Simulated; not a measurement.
**AlGaAs2 (zincblende [001] superlattice) (Pmm2): band gap by G0W0 on PBEsol**

Wanted: the gap of AlGaAs2 (zincblende [001] superlattice) (Pmm2) with a many-body correction, and the time that it takes.

Program: an electronic-structure code. Level of theory: PBEsol, then G0W0 on it, plane waves, PAW. Results are calculated unless marked as measured.

Most raw output is cut from this account.

The structure was built from a prototype and need not be the compound's stable phase.

**1. Starting point**

It takes space group P-4m2 (No. 115, tetragonal). Conventional cell: a = 4.000 Å, b = 4.000 Å, c = 5.657 Å, α = 90.00°, β = 90.00°, γ = 90.00°. Ga has 4 As at 2.45 Å nearest. Nearest to As lie 2 Ga at 2.45 Å and 2 Al at 2.45 Å. Nearest to Al lie 4 As at 2.45 Å. It derives from GaAs. Farther neighbours are not listed. That group holds within 0.01 Å; judged at 0.001 Å it is Pmm2 (No. 25).

The start is a generated structure, not a measured one. The default PAW set here is soft_2. Its files were made with PBE.

**2. Relaxation**

The structure is relaxed first.

This step: DFT, PBEsol, plane waves, PAW.

input.yaml reads:

```yaml
crystal:
  lattice:
    - [4.0002798379, 0.0, 0.0]
    - [0.0, 4.0002798379, 0.0]
    - [0.0, 0.0, 5.6572522277]
  atoms:
    - { symbol: Ga, position: [0.0, 0.0, 0.1251568783] }
    - { symbol: As, position: [0.5, 0.0, 0.3748431217] }
    - { symbol: Al, position: [0.5, 0.5, 0.6245293652] }
    - { symbol: As, position: [0.0, 0.5, 0.8748431217] }
kpoints:
  mp_grid: { grid: [6, 6, 4] }
hamiltonian:
  xc: pbesol
scf:
  occupations: { method: fermi_dirac, width: 0.02 }
relax:
  f_tol: 0.015
  max_steps: 100
  cell: {}
```

The run is started by

```sh
dft run input.yaml --threads 3 --pin off --max-ram 92160MiB --backend cuda --events-out ev --progress --plain --runs-dir out --devices 1 --max-vram 13GiB  # rebuilt from the run's record
```

The job ended after 7 s (1 × NVIDIA H100 80GB HBM3 (shared by 6 runs) with 3 threads of AMD EPYC 7R13 (Zen 3), shared host; peak memory 1 GiB; 6.5 s of CPU time).

The steps of the relaxation:

```csv
step,energy less that of the first step (eV),largest force component (eV/Å),pressure (GPa),volume (Å³)
1,0.0000,0.0257,0.40,90.53
2,-0.0008,0.0052,0.05,90.97
3,-0.0008,0.0020,0.00,91.03
4*,-0.0008,0.0020,0.00,91.03
```

Relaxation steps marked * repeat the geometry before them on a plane-wave basis chosen anew for their cell, so energy and pressure can jump there.

Forces are held to the 4 operations that the run works with; a distortion that breaks them can't arise in this run.

```csv
cell as run,before,after,change
a (Å),4.000,4.013,+0.3 %
b (Å),4.000,4.013,+0.3 %
c (Å),5.657,5.653,-0.1 %
volume (Å³/atom),22.63,22.76,+0.6 %
```

Final coordinates:

```cif
data_structure
_symmetry_space_group_name_H-M 'P 1'
_symmetry_Int_Tables_number 1
_cell_length_a 4.0129
_cell_length_b 4.0129
_cell_length_c 5.6531
_cell_angle_alpha 90.000
_cell_angle_beta 90.000
_cell_angle_gamma 90.000
_cell_volume 91.03
loop_
_atom_site_label
_atom_site_type_symbol
_atom_site_fract_x
_atom_site_fract_y
_atom_site_fract_z
_atom_site_occupancy
Ga1 Ga 0.00000 0.00000 0.12487 1
As2 As 0.50000 0.00000 0.37508 1
Al3 Al 0.50000 0.50000 0.62482 1
As4 As 0.00000 0.50000 0.87460 1
```

The program's warnings for this run: band table not solved further.

**3. Bands along the symmetry lines**

Levels along a band path and on the mesh show where this functional puts the band edges.

input.yaml reads:

```yaml
crystal:
  lattice:
    - [4.0128705491, 0.0, 0.0]
    - [0.0, 4.012877171, 0.0]
    - [0.0, 0.0, 5.6530816987]
  atoms:
    - { symbol: Ga, position: [0.0, 0.0, 0.1248676123] }
    - { symbol: As, position: [0.5, 0.0, 0.3750789282] }
    - { symbol: Al, position: [0.5, 0.5, 0.6248220763] }
    - { symbol: As, position: [0.0, 0.5, 0.8746038701] }
kpoints:
  mp_grid: { grid: [6, 6, 4] }
  band_path:
    path:
      - [[0.0, 0.0, 0.0], [0.5, 0.0, 0.0], [0.5, 0.5, 0.0], [0.0, 0.5, 0.0], [0.0, 0.0, 0.0], [0.0, 0.0, 0.5], [0.5, 0.0, 0.5], [0.5, 0.5, 0.5], [0.0, 0.5, 0.5], [0.0, 0.0, 0.5]]
      - [[0.5, 0.0, 0.0], [0.5, 0.0, 0.5]]
      - [[0.0, 0.5, 0.0], [0.0, 0.5, 0.5]]
      - [[0.5, 0.5, 0.0], [0.5, 0.5, 0.5]]
    npoints: 10
hamiltonian:
  xc: pbesol
scf:
  occupations: { method: fermi_dirac, width: 0.02 }
  n_extra_bands: 5
output:
  eigenvalues: true
  forces: true
  stress: true
  write_density: true
  write_potential: true
  elf: true
  volumetric_format: npy
```

The job ended after 6.6 s (1 × NVIDIA H100 80GB HBM3 (shared by 6 runs) with 3 threads; peak memory 0.96 GiB; 5.8 s of CPU time).

Numbers from this step:

- pressure: -7.81e-4 GPa
- filled bands: 23
- gap: 1.009 eV
- valence top at: Γ
- conduction bottom at: Γ
- least direct gap: 1.009 eV

Over mesh and path the gap is 1.009 eV, direct, at k = Γ.

The electronic bands at the labelled points (eV, zero at the top of the highest nominally filled band):

```csv
point,band 20,band 21,band 22,band 23,band 24,band 25,band 26,band 27
Γ,-2.43,-0.03,0.00,0.00,1.01,1.41,2.07,3.98
halfway,-2.74,-2.03,-1.20,-0.22,1.97,2.82,4.16,4.41
X,-3.11,-3.10,-1.08,-1.05,2.86,3.13,5.56,5.68
halfway,-2.79,-2.78,-2.27,-2.22,2.55,2.71,3.09,3.77
S,-2.42,-2.40,-2.40,-2.38,1.36,1.36,1.45,2.39
halfway,-2.79,-2.78,-2.27,-2.22,2.55,2.71,3.09,3.77
Y,-3.11,-3.10,-1.08,-1.05,2.86,3.13,5.56,5.68
halfway,-2.74,-2.03,-1.20,-0.22,1.97,2.82,4.16,4.41
Γ,-2.43,-0.03,0.00,0.00,1.01,1.41,2.07,3.98
halfway,-2.19,-1.64,-0.57,-0.57,1.45,2.34,2.95,3.30
Z,-1.62,-1.62,-1.41,-1.41,1.97,2.38,3.43,3.51
halfway,-1.58,-1.46,-1.35,-1.19,2.23,2.90,4.22,4.47
U,-1.02,-1.00,-0.95,-0.91,1.02,1.99,4.46,4.47
halfway,-3.06,-2.87,-1.72,-1.72,3.02,3.69,4.06,4.16
R,-3.44,-3.26,-3.08,-3.08,4.42,4.42,4.82,5.42
halfway,-3.06,-2.86,-1.72,-1.72,3.02,3.69,4.06,4.16
T,-1.02,-1.00,-0.95,-0.91,1.02,1.99,4.46,4.47
halfway,-1.58,-1.46,-1.35,-1.19,2.23,2.90,4.22,4.47
Z,-1.62,-1.62,-1.41,-1.41,1.97,2.38,3.43,3.51
jump to X,-3.11,-3.10,-1.08,-1.05,2.86,3.13,5.56,5.68
halfway,-2.12,-2.03,-1.05,-1.00,2.17,2.82,4.44,4.62
U,-1.02,-1.00,-0.95,-0.91,1.02,1.99,4.46,4.47
jump to Y,-3.11,-3.10,-1.08,-1.05,2.86,3.13,5.56,5.68
halfway,-2.12,-2.03,-1.05,-1.00,2.17,2.82,4.44,4.62
T,-1.02,-1.00,-0.95,-0.91,1.02,1.99,4.46,4.47
jump to S,-2.42,-2.40,-2.40,-2.38,1.36,1.36,1.45,2.39
```

Valence density in the ca plane at fractional y = 0.000, with atoms of Ga and As within 0.2 Å of it. It is the smooth field of the valence electrons, not physical close to the nuclei.

Values in e/Å³, 11 rows by 16 columns, each cell a mean:
```
 1 12 19  5  1  0  0  0  0  0  0  0  0  0  0  0
 0  1  2  1  0  0  0  0  0  0  0  0  0  0  0  0
 0  0  0  0  1  1  1  0  0  0  0  0  0  0  0  0
 0  0  0  0  1  2  3  1  0  0  0  0  0  0  0  0
 0  0  0  1  2 12 18  7  1  0  0  0  0  0  0  0
 0  0  0  1  3 17 25  9  1  0  0  0  0  0  0  0
 0  0  0  0  1  6  8  3  1  0  0  0  0  0  0  0
 0  0  0  0  1  1  1  1  0  0  0  0  0  0  0  0
 0  1  1  1  0  0  0  0  0  0  0  0  0  0  0  0
 1  5  7  2  1  0  0  0  0  0  0  0  0  0  0  0
 2 21 35  9  1  0  0  0  0  0  0  0  0  0  0  0
```
Columns run along c (5.7 Å), rows up along a (4.0 Å). Atoms in or near the plane, at fractional coordinates: Ga at (0.12, 0.00), As at (0.38, 0.50).

Electrostatic potential energy in the ca plane at fractional y = 0.000, with atoms of Ga and As within 0.2 Å of it. With pseudopotentials it is smooth inside the atoms' cores, unlike the true potential.

Ten even steps from '0' (-16 eV) to '9' (11 eV), each cell a mean:
```
0000279999999985
3001578999999997
7656654689999998
9886334258999999
9985389637999999
9984399727999999
9986267437999999
8777532368999999
5324677899999998
1000378999999986
0000179999999985
```
Columns run along c (5.7 Å; values clipped at the 3rd and 97th percentile), rows up along a (4.0 Å). Atoms in or near the plane, at fractional coordinates: Ga at (0.12, 0.00), As at (0.38, 0.50).

**4. The quasiparticle correction**

G0W0 replaces the xc potential by a self-energy built once from the orbitals of the start. Levels are corrected in the window of bands that the input names, at points of the mesh.

This step: G0W0 on PBEsol, plane waves, PAW.

input.yaml, the sections that differ from step 3:

```yaml
kpoints:
  mp_grid: { grid: [4, 4, 4] }
scf:
  occupations: { method: fixed }
gw:
  n_empty_bands: 271
  ecut_chi: 120.0
  qp_bands: [v2, c2]
  qp_kpoints: band_edges
  screening: { model: contour_deformation }
# crystal, hamiltonian: as in step 3
# output: removed
```

Run time: 23 s. Hardware: 1 × NVIDIA H100 80GB HBM3 (shared by 6 runs) with 3 threads; peak memory 1.6 GiB.

This step gave:

```yaml
bands_summed: 294
rpa_eps_infinity_on_this_mesh_eigenvalues: 17.21, 20.60, 20.61
plane_waves_in_the_screening_matrix: 263
q_points_in_the_mesh: 64
g0w0_gap_over_the_corrected_points: 1.772 eV
k_of_the_valence_top: 0, 0, 0
k_of_the_conduction_bottom: 0, -0.5, -0.5
starting_gap_on_the_mesh: 1.002 eV
z_at_the_valence_top: 0.7596
z_at_the_conduction_bottom: 0.7737
least_direct_g0w0_gap_over_the_corrected_points: 1.867 eV
```

Over 10 of 27 irreducible mesh points the G0W0 gap is 1.772 eV, from k = Γ to k = (0.000, -0.500, -0.500). The PBEsol gap of this run on the mesh is 1.002 eV. Other states bound it: the two that bound the G0W0 gap lie 1.012 eV apart in PBEsol, so state for state the correction is 1.772 − 1.012 = +0.760 eV, while gap against gap it is 1.772 − 1.002 = +0.770 eV. The start of this run differs from the step before in mesh (6×6×4 and 4×4×4).

Labels follow the order of the start: v1 is the top filled band, c1 the lowest empty one; levels that stay degenerate share a row, the window can cut a multiplet, doubted levels are not marked in this list, bands outside the window were not corrected, and the list may be a part of the corrected levels. Levels before and after the correction, in eV, zero at the valence-band top of each column:

```csv
,conduction bottom,valence top
Kohn-Sham,1.00,0.00
G0W0,1.77,0.00
```

```csv
,level,occupation,energy (eV)
Kohn-Sham,Γ v2-v1,2,0.000
Kohn-Sham,Γ c1,0,1.002
Kohn-Sham,Γ c2,0,1.395
Kohn-Sham,(0 -0.5 -0.5) v2,2,-0.949
Kohn-Sham,(0 -0.5 -0.5) v1,2,-0.918
Kohn-Sham,(0 -0.5 -0.5) c1,0,1.012
Kohn-Sham,(0 -0.5 -0.5) c2,0,1.977
G0W0,Γ v2-v1,2,0.000
G0W0,Γ c1,0,1.867
G0W0,Γ c2,0,1.944
G0W0,(0 -0.5 -0.5) v2,2,-0.962
G0W0,(0 -0.5 -0.5) v1,2,-0.927
G0W0,(0 -0.5 -0.5) c1,0,1.772
G0W0,(0 -0.5 -0.5) c2,0,2.714
```

The parts of the quasiparticle energy for the two states that bound the G0W0 gap, in eV on the run's own scale (QP = start + Σx + Σc − Vxc, with Σc at the quasiparticle energy):

```csv
edge,k,band,start,Σx,Σc,Vxc,Z,QP
valence top,Γ,23,7.099,−16.365,1.214,−14.665,0.760,6.614
conduction bottom,"(0.000, -0.500, -0.500)",24,8.111,−9.349,−3.688,−13.312,0.774,8.386
```

**5. Spin-orbit coupling**

This run has two-component orbitals with spin-orbit coupling.

This step: DFT, PBEsol with spin-orbit coupling, plane waves, PAW.

input.yaml, the sections that differ from step 4:

```yaml
kpoints:
  mp_grid: { grid: [6, 6, 4] }
  band_path:
    path:
      - [0.0, 0.0, 0.0]
      - [0.5, 0.0, 0.0]
      - [0.5, 0.5, 0.0]
      - [0.0, 0.5, 0.0]
      - [0.0, 0.0, 0.5]
      - [0.5, 0.0, 0.5]
      - [0.5, 0.5, 0.5]
      - [0.0, 0.5, 0.5]
    npoints: 1
scf:
  occupations: { method: fermi_dirac, width: 0.02 }
  n_extra_bands: 10
magnetization:
  noncollinear: true
  spin_orbit: true
output:
  eigenvalues: true
  forces: true
  stress: true
# crystal, hamiltonian: as in step 4
# gw: removed
```

The job ended after 10 s (1 × NVIDIA H100 80GB HBM3 (shared by 6 runs) with 3 threads; peak memory 1 GiB).

This step gave:

| Item | Value |
| --- | --- |
| pressure | -0.006203 GPa |
| gap | 0.9066 eV |
| valence top at | Γ |
| conduction bottom at | Γ |
| least direct gap | 0.9066 eV |

Over mesh and listed points the gap is 0.907 eV, direct, at k = Γ. PBEsol+SOC against PBEsol: 0.907 − 1.009 = −0.102 eV, with the same mesh, set of files (read in its fully relativistic form for the spin-orbit run) and cutoff, and both edges at the same k points. The spin-orbit run sees mesh and listed points alone, so its gap is an upper bound: the coupling can move an edge off these points, the more so as this crystal has no centre of inversion, and the change over the zone, its sign included where it is small, is not known.

**6. Side by side**

Each gap is the least one over the points named; times are wall times on shared hosts, not benchmarks. A G0W0 time includes the run's own self-consistent start. Runs with listed points see these and the mesh alone, so an edge that moves elsewhere is missed. Rows marked * are further runs, not shown as steps, whose inputs differ from the G0W0 step on the same start in the columns given; solver thresholds can differ too.

```csv
level,mesh,"files, cutoff","bands summed, screening",points,gap (eV),valence top,conduction bottom,least direct gap (eV),time
PBEsol,6×6×4,"soft_2 PAW, 420 eV",-,mesh and path,1.009,Γ,Γ,1.009,6.6 s
PBEsol+SOC,6×6×4,"soft_2 PAW, 420 eV",-,mesh and listed points,0.907,Γ,Γ,0.907,10 s
G0W0@PBEsol*,4×4×4,"soft_2 PAW, 420 eV","91, 48 eV",12 of 27 irreducible mesh points,1.616,Γ,"(-0.500, -0.500, 0.000)",1.664,14 s
G0W0@PBEsol,4×4×4,"soft_2 PAW, 420 eV","294, 120 eV",10 of 27 irreducible mesh points,1.772,Γ,"(0.000, -0.500, -0.500)",1.867,23 s
```

**7. Results**

```yaml
pbesol_gap_over_mesh_and_path: 1.009 eV, direct, at k = Γ
g0w0_pbesol_gap_over_10_of_27_irreducible_mesh_points: 1.772 eV, from k = Γ to k = (0.000, -0.500, -0.500)
pbesol_soc_gap_over_mesh_and_listed_points: 0.907 eV
gw_settings: 4×4×4 mesh, 271 empty bands, screening to 120 eV
known_limits: finite bands, screening cutoff and k mesh; no spin-orbit coupling in G0W0; d shells not analysed
```

**Reading.** Over 10 of 27 irreducible mesh points the G0W0 gap is 1.772 eV, from k = Γ to k = (0.000, -0.500, -0.500). The PBEsol gap of this run on the mesh is 1.002 eV. Other states bound it: the two that bound the G0W0 gap lie 1.012 eV apart in PBEsol, so state for state the correction is 1.772 − 1.012 = +0.760 eV, while gap against gap it is 1.772 − 1.002 = +0.770 eV. The valence state moves by 6.614 − 7.099 = −0.485 eV and the conduction state by 8.386 − 8.111 = +0.275 eV, on the run's own scale; how far single levels stand from their limit in bands is not shown. Both edges that PBEsol shows over mesh and path lie at k points where levels were corrected. G0W0 has the conduction bottom at another k point than that. Levels at other points were not corrected, so a lower G0W0 gap elsewhere in the zone is not ruled out. From 91 bands and 48 eV to 294 bands and 120 eV the gap moves by 1.772 − 1.616 = +0.156 eV; bands and screening cutoff rise together, so their parts are not told apart. The states that bound the gap change along the series, so no limit is drawn and it is not known. PBEsol+SOC against PBEsol: 0.907 − 1.009 = −0.102 eV, with the same mesh, set of files (read in its fully relativistic form for the spin-orbit run) and cutoff, and both edges at the same k points. The spin-orbit run sees mesh and listed points alone, so its gap is an upper bound: the coupling can move an edge off these points, the more so as this crystal has no centre of inversion, and the change over the zone, its sign included where it is small, is not known. What spin-orbit coupling does to the G0W0 levels was not computed, so no sum with the G0W0 gap is formed. The G0W0 runs are scalar-relativistic. One-shot GW is known to converge slowly in bands for compounds with shallow d shells. The cell holds Ga; the filling of the d shell and its place against the gap were not analysed here. No pair of G0W0 runs that differ in the mesh alone is shown (4×4×4 is a supercell whose nearest images lie 16 Å apart), so the error from the mesh is not known here. G0W0 is shown with one set of atomic data (soft_2 PAW), so the error from the files is not known here.

[Paths, hosts, dates, memory and timing lines, banners, echoed tables and standing remarks are left out of the program output.]

[Logs are printed without paths, hosts, clocks, repeated set-up lines and the standing remarks that a program may print on its own settings, such as how far it seeks lower states.]

[Runs of the session that timed out or met a known fault of the program may be left out.]

[Cells called generated may have been cut or substituted from an entry of the Crystallography Open Database or the Materials Project.]

[Hosts, paths, dates, database ids (printed as entryN), source tags and the programs' standing remarks are cut or masked in the printed files.]

[Where an RPA ε∞ is given, it is that of the G0W0 mesh and is not shown converged in it. Names of k-points follow the symmetry that the program found, which can be lower than the space group named. Band edges on a path are those of the sampled points; other points can move an edge, and change direct to indirect where valleys lie close.]

[Hybrid gaps are those of their k-mesh and are not shown converged in it.]
